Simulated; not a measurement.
# Te on Mg(0001), fcc start, 2x2 cell: photoemission fingerprints, part 2 of 4

What would XPS and UPS show for Te on Mg(0001), fcc start, 2x2 cell?

DFT, PBE, plane-wave PAW, default files, scalar-relativistic (the session's first sound run).

So far, work function, upper face (eV): step 2 (the clean face) 3.76.

## (3) Relaxation

System of this step: Mg16Te. The cell holds 17 atoms: 1 Te and 16 Mg. Cell: a = 6.380 Å, b = 6.380 Å, c = 24.535 Å, α = 90.0°, β = 90.0°, γ = 60.0°. It derives from Mg. How the cell was made: adsorbate; added: Te; site: fcc; coverage 0.25 monolayer; cell: 2x2; on one face. Regions: ad, 1 atom (1 Te); L1, 4 atoms (4 Mg); L2, 4 atoms (4 Mg); L3, 4 atoms (4 Mg); rest, 4 atoms (4 Mg). Vacuum lies along c.

Levels and vacuum steps follow bond lengths, so the atoms are relaxed first. 8 atoms are held to stand for the bulk. A dipole correction cancels the field between unlike faces.

input.yaml

```yaml
crystal:
  lattice:
    - [6.38, 0.0, 0.0]
    - [3.19, 5.5252420761, 0.0]
    - [0.0, 0.0, 24.535]
  atoms:
    - { symbol: Te, position: [0.167246008, 0.166666667, 0.694314245] }
    - { symbol: Mg, position: [0.0, 0.0, 0.622987569] }
    - { symbol: Mg, position: [0.5, 0.0, 0.622987569] }
    - { symbol: Mg, position: [0.0, 0.5, 0.622987569] }
    - { symbol: Mg, position: [0.5, 0.5, 0.622987569] }
    - { symbol: Mg, position: [0.833333333, 0.333333333, 0.517220298] }
    - { symbol: Mg, position: [0.333333333, 0.333333333, 0.517220298] }
    - { symbol: Mg, position: [0.833333333, 0.833333333, 0.517220298] }
    - { symbol: Mg, position: [0.333333333, 0.833333333, 0.517220298] }
    - { symbol: Mg, position: [0.0, 0.0, 0.411453026] }
    - { symbol: Mg, position: [0.5, 0.0, 0.411453026] }
    - { symbol: Mg, position: [0.0, 0.5, 0.411453026] }
    - { symbol: Mg, position: [0.5, 0.5, 0.411453026] }
    - { symbol: Mg, position: [0.833333333, 0.333333333, 0.305685755] }
    - { symbol: Mg, position: [0.333333333, 0.333333333, 0.305685755] }
    - { symbol: Mg, position: [0.833333333, 0.833333333, 0.305685755] }
    - { symbol: Mg, position: [0.333333333, 0.833333333, 0.305685755] }
kpoints:
  mp_grid: { grid: [6, 6, 1] }
scf:
  occupations: { method: fermi_dirac, width: 0.05 }
  n_extra_bands: 14
hamiltonian:
  xc: pbe
  pseudopotentials: { kind: paw }
output:
  forces: true
  write_potential: true
  volumetric_format: []
efield:
  axis: 3
  dipole_correction: true
relax:
  f_tol: 0.03
  max_steps: 45
  constraints: [{ sites: [9, 10, 11, 12, 13, 14, 15, 16] }]
```

The run is started by

```console
$ dft run input.yaml --threads 8 --pin off --max-ram 20480MiB --backend cpu --events-out ev --progress --plain --runs-dir out
```

Numbers of over 12 decimals in the logs are rounded to 6 here.

Log:

```text
[...]
Crystal: 17 atoms, lattice volume = 864.884 Å³
Basis set: ecut = 420 eV, 16929 PW (Γ), exchange–correlation on 90×90×360 points (8 copies of the dense FFT grid, shifted against one another)
Bands: 102, of which v1, the nominal top of the filled ones, is band 88 counted from 1 (87 counted from 0)
Symmetry: 1 space group operations
[...]
k-points: 20 of 36 (time reversal used)
[...]
SCF iter   1: F=—  HF=-37759.150955 eV  |F-HF|=—  |Δ(HF+E_count)|=         —  Δρ=9.43e-4  dr2=4.77e-2  ethr=1.77e-3  p=-0.091 e·Å  D=-1.90e-2 V/Å  ΔV_dip=0.47 eV  dr2_dipole=5.13e-3  V_vac-E_F(+/−)=4.30/3.83 eV  ⟨swp⟩=13.4  Hψ=10564  notcnv=0  defer=15
[...]
SCF iter   6: F=-37759.146992 eV  HF=-37759.146992 eV  |F-HF|=2.19e-7  |Δ(HF+E_count)|=   1.50e-6  Δρ=5.01e-6  dr2=8.29e-7  ethr=4.90e-9  p=-0.114 e·Å  D=-2.39e-2 V/Å  ΔV_dip=0.59 eV  dr2_dipole=1.54e-8  V_vac-E_F(+/−)=4.33/3.74 eV  ⟨swp⟩=9.9  Hψ=14676  notcnv=0
SCF 1 converged in 6 iterations: F = -37759.146992 eV  dr2 = 8.29e-7
[...]
relax step   1: F+E_penalty+E_count = -37759.14699216 eV  Δ(F+E_penalty+E_count) = +0.000e0 eV  max|allowed force component| = 3.323e0 eV/Å  Δτ_max = 0.0000 Å  (6 SCF iters, dr2 threshold 2.25e-5 eV, accepted)
[...]
SCF iter   5: F=-37759.664581 eV  HF=-37759.664591 eV  |F-HF|=1.04e-5  |Δ(HF+E_count)|=   2.56e-6  Δρ=3.96e-5  dr2=3.56e-5  ethr=5.68e-8  p=-0.167 e·Å  D=-3.49e-2 V/Å  ΔV_dip=0.86 eV  dr2_dipole=1.02e-8  V_vac-E_F(+/−)=4.60/3.74 eV  ⟨swp⟩=11.0  Hψ=17466  notcnv=0
SCF 2 converged in 5 iterations: F = -37759.664581 eV  dr2 = 3.56e-5
relax step   2: F+E_penalty+E_count = -37759.66458081 eV  Δ(F+E_penalty+E_count) = -5.176e-1 eV  max|allowed force component| = 3.894e-1 eV/Å  Δτ_max = 0.1948 Å  (5 SCF iters, dr2 threshold 1.00e-4 eV, accepted)
SCF iter   1: F=—  HF=-37759.694285 eV  |F-HF|=—  |Δ(HF+E_count)|=         —  Δρ=1.91e-3  dr2=7.71e-2  ethr=6.88e-4  p=-0.167 e·Å  D=-3.49e-2 V/Å  ΔV_dip=0.86 eV  dr2_dipole=1.99e-3  V_vac-E_F(+/−)=4.59/3.73 eV  ⟨swp⟩=5.3  Hψ=4615  notcnv=0  defer=48
[...]
SCF iter   6: F=-37759.684958 eV  HF=-37759.684961 eV  |F-HF|=3.18e-6  |Δ(HF+E_count)|=   2.94e-6  Δρ=9.40e-6  dr2=3.56e-6  ethr=5.39e-9  p=-0.191 e·Å  D=-4.00e-2 V/Å  ΔV_dip=0.98 eV  dr2_dipole=9.28e-7  V_vac-E_F(+/−)=4.71/3.73 eV  ⟨swp⟩=11.8  Hψ=17379  notcnv=0
SCF 3 converged in 6 iterations: F = -37759.684958 eV  dr2 = 3.56e-6
relax step   3: F+E_penalty+E_count = -37759.68495785 eV  Δ(F+E_penalty+E_count) = -2.038e-2 eV  max|allowed force component| = 3.118e-1 eV/Å  Δτ_max = 0.2000 Å  (6 SCF iters, dr2 threshold 9.48e-6 eV, accepted)
[...]
relax step   4: F+E_penalty+E_count = -37759.69476761 eV  Δ(F+E_penalty+E_count) = -9.810e-3 eV  max|allowed force component| = 3.623e-2 eV/Å  Δτ_max = 0.0565 Å  (5 SCF iters, dr2 threshold 6.08e-6 eV, accepted)
SCF iter   1: F=—  HF=-37759.695563 eV  |F-HF|=—  |Δ(HF+E_count)|=         —  Δρ=1.36e-4  dr2=2.41e-4  ethr=8.29e-6  p=-0.183 e·Å  D=-3.83e-2 V/Å  ΔV_dip=0.94 eV  dr2_dipole=7.48e-7  V_vac-E_F(+/−)=4.67/3.74 eV  ⟨swp⟩=3.5  Hψ=3675  notcnv=0  defer=39
[...]
SCF iter   6: F=-37759.695465 eV  HF=-37759.695465 eV  |F-HF|=2.06e-9  |Δ(HF+E_count)|=   4.80e-8  Δρ=1.20e-6  dr2=3.79e-8  ethr=5.68e-11  p=-0.183 e·Å  D=-3.83e-2 V/Å  ΔV_dip=0.94 eV  dr2_dipole=2.86e-10  V_vac-E_F(+/−)=4.67/3.74 eV  ⟨swp⟩=10.9  Hψ=12636  notcnv=0
SCF 5 converged in 6 iterations: F = -37759.695465 eV  dr2 = 3.79e-8
relax step   5: F+E_penalty+E_count = -37759.69546522 eV  Δ(F+E_penalty+E_count) = -6.976e-4 eV  max|allowed force component| = 3.252e-3 eV/Å  Δτ_max = 0.0297 Å  (6 SCF iters, accepted)
NSCF: frozen V_eff on 20 k-points
[...]
SCF converged after 6 iterations
Free energy (F): -37759.695465 eV
[...]
Internal energy: -37759.626009 eV  (E = F + TS)
E sigma→0 (E₀):  -37759.660737 eV
Entropy (-TS):   -0.069456 eV (-4.086 meV/atom)
Fermi energy:    0.508782 eV
Dipole field:    D = -0.038311 V/Å  (p = -0.183114 e·Å, saw-weighted, corrected)
Work function:   Φ+ = 4.6751 eV   Φ− = 3.7350 eV
[...]
--- Forces (eV/Å), atoms counted from 1 ---
  atom   1  Te    -0.00014403    -0.00000208    -0.00231038
  atom   2  Mg     0.00281723     0.00161854     0.00095538
  atom   3  Mg    -0.00282240     0.00164178     0.00105612
  atom   4  Mg     0.00001749    -0.00325158     0.00100801
  atom   5  Mg    -0.00001781    -0.00000591     0.00319312
  atom   6  Mg     0.00125710    -0.00072597    -0.00174697
  atom   7  Mg    -0.00120332    -0.00069710    -0.00175928
  atom   8  Mg    -0.00000887    -0.00000061     0.00114496
  atom   9  Mg     0.00000188     0.00142331    -0.00175293
  atom  10  Mg     0.00570973     0.00329498     0.02486281
  atom  11  Mg    -0.00565828     0.00326800     0.02480855
  atom  12  Mg     0.00000236    -0.00656298     0.02483522
  atom  13  Mg     0.00004681     0.00000001     0.09328425
  atom  14  Mg     0.01713959    -0.00990318    -0.03578528
  atom  15  Mg    -0.01713505    -0.00988560    -0.03578762
  atom  16  Mg     0.00000996     0.00000013    -0.06016891
  atom  17  Mg    -0.00001295     0.01978861    -0.03578632
  max |Σ_I F_I| component: 5.07e-5 eV/Å
--- Band table (eV; the first three rows and the last of 20) ---
  k-point 0: bands = [... 84 lower, -0.6568, -0.6034, -0.4851, -0.3033, -0.3032, 0.0592, 0.7146, 0.7147, ... 10 higher]
  k-point 1: bands = [... 84 lower, -0.4236, -0.4022, -0.1537, 0.0496, 0.2360, 0.3524, 0.7081, 0.8378, ... 10 higher]
  k-point 2: bands = [... 84 lower, -0.2577, -0.0439, 0.3537, 0.5000, 0.6606, 0.8871, 1.5265, 1.5888, ... 10 higher]
  k-point 19: bands = [... 84 lower, -0.4220, -0.1022, 0.1096, 0.9000, 1.1863, 1.3650, 1.8017, 2.0997, ... 10 higher]
--- Relaxed structure (5 steps of the walk, 5 accepted, 0 SCFs on fresh bases) ---
  F+E_penalty+E_count = -37759.69546522 eV   max|allowed force component| = 3.252e-3 eV/Å
  atoms:
    - { symbol: Te, position: [0.166741, 0.166667, 0.708174] }
    - { symbol: Mg, position: [-0.00367585, -0.00369585, 0.624062] }
    - { symbol: Mg, position: [0.507435, -0.00370791, 0.624050] }
    - { symbol: Mg, position: [-0.00368175, 0.507403, 0.624056] }
    - { symbol: Mg, position: [0.500016, 0.500000, 0.619278] }
    - { symbol: Mg, position: [0.835452, 0.332278, 0.516595] }
    - { symbol: Mg, position: [0.332284, 0.332277, 0.516594] }
    - { symbol: Mg, position: [0.833347, 0.833333, 0.517879] }
    - { symbol: Mg, position: [0.332285, 0.835445, 0.516595] }
    - { symbol: Mg, position: [0.0, 0.0, 0.411453] }
    - { symbol: Mg, position: [0.5, 0.0, 0.411453] }
    - { symbol: Mg, position: [2.7755575615628914e-17, 0.500000, 0.411453] }
    - { symbol: Mg, position: [0.500000, 0.500000, 0.411453] }
    - { symbol: Mg, position: [0.833333, 0.333333, 0.305685755] }
    - { symbol: Mg, position: [0.333333, 0.333333, 0.305685755] }
    - { symbol: Mg, position: [0.833333, 0.833333333, 0.305685755] }
    - { symbol: Mg, position: [0.333333, 0.833333333, 0.305685755] }
```

Wall time 35 s (8 threads of AMD EPYC 9B45 (Zen 5), shared host); peak memory 3.7 GiB; 4.3 min of CPU time.

The steps of the relaxation:

```
step  energy less that of the first step (eV)  largest force component (eV/Å)
   1                                   0.0000                          3.3232
   2                                  -0.5176                          0.3894
   3                                  -0.5380                          0.3118
   4                                  -0.5478                          0.0362
   5                                  -0.5485                          0.0033
```

The atoms that moved most (Å):

```
atom      dx      dy      dz  length
 Te1  -0.003   0.000   0.340   0.340
 Mg5   0.000   0.000  -0.091   0.091
 Mg3   0.036  -0.020   0.026   0.049
 Mg4   0.000   0.041   0.026   0.049
 Mg2  -0.035  -0.020   0.026   0.049
 Mg6   0.010  -0.006  -0.015   0.019
 Mg9   0.000   0.012  -0.015   0.019
 Mg7  -0.010  -0.006  -0.015   0.019
```

This step gave:

| Quantity | Value |
| --- | --- |
| free energy | -37759.6955 eV |
| energy at zero smearing | -37759.6607 eV |
| smearing term TS | 0.06946 eV |
| Fermi energy | 0.5088 eV |
| symmetry operations | 1 |
| work function, upper face | 4.675 eV |
| work function, lower face | 3.735 eV |

The relaxation ends 32 meV an atom lower, with a largest force component of 0.0033 eV/Å on the free atoms. For the work function, upper face, step 2 gave 3.76 eV; this run, with 17 atoms, gives 4.67 eV (+24 %).

## (4) Bands by layer

This is the main run. States are solved along the surface zone's path and weighed by where they lie along the normal, since photoemission sees the top layers. The cell holds 4 small cells, so the bands are unfolded.

input.yaml

```yaml
crystal:
  lattice:
    - [6.38, 0.0, 0.0]
    - [3.19, 5.5252420761, 0.0]
    - [0.0, 0.0, 24.535]
  atoms:
    - { symbol: Te, position: [0.1667408894, 0.1666670626, 0.708174298] }
    - { symbol: Mg, position: [-0.003675846, -0.0036958535, 0.6240618576] }
    - { symbol: Mg, position: [0.5074353381, -0.0037079136, 0.6240498029] }
    - { symbol: Mg, position: [-0.0036817461, 0.5074030193, 0.6240556632] }
    - { symbol: Mg, position: [0.5000157297, 0.5000002339, 0.6192781069] }
    - { symbol: Mg, position: [0.8354517781, 0.3322778277, 0.5165954838] }
    - { symbol: Mg, position: [0.3322844233, 0.3322769861, 0.5165936698] }
    - { symbol: Mg, position: [0.8333469459, 0.8333334142, 0.5178791816] }
    - { symbol: Mg, position: [0.3322848878, 0.8354450942, 0.5165945828] }
    - { symbol: Mg, position: [0.0, 0.0, 0.411453026] }
    - { symbol: Mg, position: [0.5, 0.0, 0.411453026] }
    - { symbol: Mg, position: [0.0, 0.5, 0.411453026] }
    - { symbol: Mg, position: [0.5, 0.5, 0.411453026] }
    - { symbol: Mg, position: [0.833333333, 0.333333333, 0.305685755] }
    - { symbol: Mg, position: [0.333333333, 0.333333333, 0.305685755] }
    - { symbol: Mg, position: [0.833333333, 0.833333333, 0.305685755] }
    - { symbol: Mg, position: [0.333333333, 0.833333333, 0.305685755] }
kpoints:
  mp_grid: { grid: [6, 6, 1] }
scf:
  occupations: { method: fermi_dirac, width: 0.05 }
  n_extra_bands: 25
hamiltonian:
  xc: pbe
  pseudopotentials: { kind: paw }
output:
  forces: true
  write_potential: true
  volumetric_format: []
  dos:
    projected:
      site_lists:
        adsorbate: [0]
        layer_1: [1, 2, 3, 4]
        layer_2: [5, 6, 7, 8]
        layer_3: [9, 10, 11, 12]
        other_layers: [13, 14, 15, 16]
    de: 0.05
    e_range: [-30, 12]
    method: { smearing: { sigma: 0.15, scheme: gaussian } }
  eigenstates:
    kpoints:
      - [0.33333333, -0.33333333, 0.0]
      - [0.25, -0.375, 0.0]
      - [0.16666667, -0.41666667, 0.0]
      - [0.08333333, -0.45833333, 0.0]
      - [0.0, 0.5, 0.0]
      - [-0.08333333, 0.45833333, 0.0]
      # [... 29 more points ...]
      - [0.25, 0.5, 0.0]
      - [0.29166667, -0.41666667, 0.0]
    e_range: [-8.0, 4.0]
    unfold:
      supercell_matrix: [[2, 0, 0], [0, 2, 0], [0, 0, 1]]
      layers:
        axis: 3
        edges: [0.142653, 0.43001, 0.43011, 0.570866, 0.570966, 0.871206]
efield:
  axis: 3
  dipole_correction: true
```

Log:

```text
[...]
Crystal: 17 atoms, lattice volume = 864.884 Å³
Basis set: ecut = 420 eV, 16929 PW (Γ), exchange–correlation on 90×90×360 points (8 copies of the dense FFT grid, shifted against one another)
Bands: 113, of which v1, the nominal top of the filled ones, is band 88 counted from 1 (87 counted from 0)
Symmetry: 1 space group operations
[...]
k-points: 20 of 36 (time reversal used)
[...]
SCF iter   1: F=—  HF=-37759.697931 eV  |F-HF|=—  |Δ(HF+E_count)|=         —  Δρ=8.51e-4  dr2=3.12e-2  ethr=1.77e-3  p=-0.158 e·Å  D=-3.31e-2 V/Å  ΔV_dip=0.81 eV  dr2_dipole=6.10e-3  V_vac-E_F(+/−)=4.64/3.82 eV  ⟨swp⟩=12.9  Hψ=11776  notcnv=0  defer=189
[...]
SCF iter   7: F=-37759.695464 eV  HF=-37759.695464 eV  |F-HF|=5.55e-9  |Δ(HF+E_count)|=   2.94e-7  Δρ=1.51e-6  dr2=4.56e-8  ethr=5.68e-11  p=-0.183 e·Å  D=-3.83e-2 V/Å  ΔV_dip=0.94 eV  dr2_dipole=2.72e-9  V_vac-E_F(+/−)=4.67/3.74 eV  ⟨swp⟩=25.2  Hψ=17484  notcnv=0
SCF 1 converged in 7 iterations: F = -37759.695464 eV  dr2 = 4.56e-8
[...]
efield: sawtooth ramp at fractional position 0.9569 (kept from the solve that this one continues, or follows in the run), width 0.1000; the density the first Hamiltonian is built on has a dipole p = -0.183 e·Å; the dipole correction subtracts the counter field D = -3.83e-2 V/Å, which shifts the + side's vacuum level by +0.94 eV against the − side's; the planar-averaged density in the ramp window peaks in size at 8.7e-6 e/Å³
[...]
SCF converged after 7 iterations
Free energy (F): -37759.695464 eV
[...]
Internal energy: -37759.626008 eV  (E = F + TS)
E sigma→0 (E₀):  -37759.660736 eV
Entropy (-TS):   -0.069456 eV (-4.086 meV/atom)
Fermi energy:    0.502223 eV
Dipole field:    D = -0.038330 V/Å  (p = -0.183206 e·Å, saw-weighted, corrected)
Work function:   Φ+ = 4.6753 eV   Φ− = 3.7347 eV
[...]
--- Forces (eV/Å), atoms counted from 1 ---
  atom   1  Te    -0.00014127    -0.00000231    -0.00229901
  atom   2  Mg     0.00280706     0.00161231     0.00096027
  atom   3  Mg    -0.00281375     0.00163589     0.00106305
  atom   4  Mg     0.00001704    -0.00324037     0.00101415
  atom   5  Mg    -0.00001754    -0.00000547     0.00317805
  atom   6  Mg     0.00124776    -0.00071987    -0.00174437
  atom   7  Mg    -0.00119427    -0.00069180    -0.00175692
  atom   8  Mg    -0.00000945    -0.00000101     0.00115415
  atom   9  Mg     0.00000243     0.00141215    -0.00175019
  atom  10  Mg     0.00570997     0.00329504     0.02485757
  atom  11  Mg    -0.00565850     0.00326717     0.02480314
  atom  12  Mg     0.00000160    -0.00656273     0.02482985
  atom  13  Mg     0.00004752     0.00000049     0.09328360
  atom  14  Mg     0.01713583    -0.00990002    -0.03578426
  atom  15  Mg    -0.01713126    -0.00988328    -0.03578659
  atom  16  Mg     0.00000930    -0.00000038    -0.06016922
  atom  17  Mg    -0.00001222     0.01978370    -0.03578524
  max |Σ_I F_I| component: 6.80e-5 eV/Å
--- Band table (eV; the first three rows and the last of 20) ---
  k-point 0: bands = [... 84 lower, -0.6634, -0.6099, -0.4917, -0.3099, -0.3097, 0.0526, 0.7081, 0.7081, ... 21 higher]
  k-point 1: bands = [... 84 lower, -0.4301, -0.4088, -0.1603, 0.0430, 0.2295, 0.3458, 0.7016, 0.8312, ... 21 higher]
  k-point 2: bands = [... 84 lower, -0.2642, -0.0505, 0.3472, 0.4934, 0.6540, 0.8805, 1.5200, 1.5822, ... 21 higher]
  k-point 19: bands = [... 84 lower, -0.4285, -0.1088, 0.1031, 0.8934, 1.1797, 1.3585, 1.7951, 2.0931, ... 21 higher]
```

Wall time 35 s (8 threads); peak memory 5.4 GiB; 4.4 min of CPU time.

Reading the cycles: dr2 is the Hartree energy of the density residual (eV), the measure of convergence; HF is the Harris–Foulkes estimate of the energy, which meets the free energy F at convergence.

This step gave:

- Fermi energy: 0.5022 eV
- share of occupied states in no projected shell: 0.2144 of the occupied states in the window
- DOS at the Fermi level: 8.470 states/eV/cell

A(k,E), total over k along the path and E. Zero: Fermi level.

Ten even steps from '_' (0.0 eV⁻¹) to '@' (4.0 eV⁻¹), each cell a mean:
```
========##==::..____..--==----______..--::..--..::....====++
++##--%%++..__::..________________::::::..------========++==
++::####==......::::__________..::..__--==::..--::----==--++
--====++....______..------::--::______..==----......__::----
--++**::....::..________....________....--==--::..::++####--
@@%%++::::____....______________..::::__..--::++++++::::==@@
%%##::__..::......::..________..::____..------::::..::--**%%
%%--::::....::____..::......::..__........::==::::--******@@
..==::::..__..::..__....::::..__..::::..__::==##**++--##++..
__::--....::____..::..______..::::____..::..--==**##@@--____
..::----::..--::____..........____::::....::--**++==..__....
____----::..__..----::......::----::....----++--::......____
______==::::--______::------::..____::--..==::______________
______..==::__--..________________--::__==::________________
________::==::__----__________::--..__----__________________
__________::--::____--==--==--..__..----____________________
____________--::--..____________::--::..____________________
______________==::--==::....====::--::______________________
________________::--__::----..::==..________________________
__________________..--====--==::____________________________
____________________________________________________________
____________________________________________________________
```
Columns: k along the path (Å⁻¹) from 0 to 3.11; rows upwards: E (eV) from -7.7 to 3.18.

A(k,E), top over k along the path and E. Zero: Fermi level.

Ten even steps from '0' (0.00 eV⁻¹) to '9' (1.20 eV⁻¹), each cell a mean:
```
443463210112322100132131211335
463731021000000002221222333344
325421112200001121014213123334
333311000133323210012331210243
565211210000110000112331124675
964220011000000012211224442239
353011112210001120013322222463
622311200122112111111252345657
243221111111221012210226552342
022112012211001220024222236520
553333530011221012311355672245
014522014422222333224467634310
101432410023332111242521111011
011143132000000003205100000000
000013213410000241142000000000
000001330034443101320000000000
000000123100000023100000000000
000000011342114411100000000000
000000001102320110000000000000
000000000011111100000000000000
000000000000000000000000000000
000000000000000000000000000000
```
Columns: k along the path (Å⁻¹) from 0 to 3.11; rows upwards: E (eV) from -7.7 to 3.18.

A(k,E), middle over k along the path and E. Zero: Fermi level.

Values in eV⁻¹, 12 rows by 16 columns, each cell a mean:
```
0.68 0.57 0.74 0.17 0.07 0.06 0.12 0.11 0.03 0.14 0.29 0.27 0.27 0.27 0.43 0.58
0.53 0.75 0.50 0.09 0.11 0.14 0.10 0.12 0.15 0.09 0.38 0.33 0.27 0.28 0.45 0.57
0.59 0.74 0.14 0.19 0.10 0.06 0.11 0.08 0.04 0.15 0.28 0.49 0.39 0.47 0.65 0.66
1.43 0.34 0.17 0.11 0.15 0.12 0.05 0.07 0.17 0.13 0.15 0.39 0.39 0.29 0.34 1.15
0.43 0.28 0.17 0.12 0.13 0.15 0.23 0.20 0.13 0.14 0.11 0.36 0.56 0.49 0.95 0.75
0.12 0.33 0.21 0.20 0.08 0.10 0.08 0.09 0.10 0.13 0.19 0.25 0.83 0.97 0.38 0.03
0.01 0.33 0.23 0.15 0.18 0.20 0.23 0.22 0.19 0.14 0.26 0.32 0.20 0.05 0.02 0.01
0.00 0.03 0.36 0.20 0.27 0.04 0.02 0.02 0.13 0.27 0.20 0.30 0.01 0.01 0.01 0.00
0.00 0.00 0.25 0.37 0.13 0.28 0.28 0.29 0.19 0.19 0.44 0.04 0.00 0.00 0.00 0.00
0.00 0.00 0.01 0.29 0.46 0.24 0.23 0.23 0.25 0.52 0.11 0.00 0.00 0.00 0.00 0.00
0.00 0.00 0.00 0.01 0.23 0.52 0.51 0.51 0.51 0.04 0.00 0.00 0.00 0.00 0.00 0.00
0.00 0.00 0.00 0.00 0.01 0.02 0.03 0.03 0.01 0.00 0.00 0.00 0.00 0.00 0.00 0.00
```
Columns: k along the path (Å⁻¹) from 0 to 3.11; rows upwards: E (eV) from -7.7 to 3.18.

(Part 2 of 4 ends here.)

[Logs are printed without paths, hosts, clocks, repeated set-up lines and the standing remarks that a program may print on its own settings, such as how far it seeks lower states.]

[Hosts, paths, dates, database ids (printed as entryN), source tags and the programs' standing remarks are cut or masked in the printed files.]

[Maps of the electrostatic potential energy from the program leave out the sawtooth potential of an applied field or a dipole correction, so their vacuum need not be flat; work functions include it.]
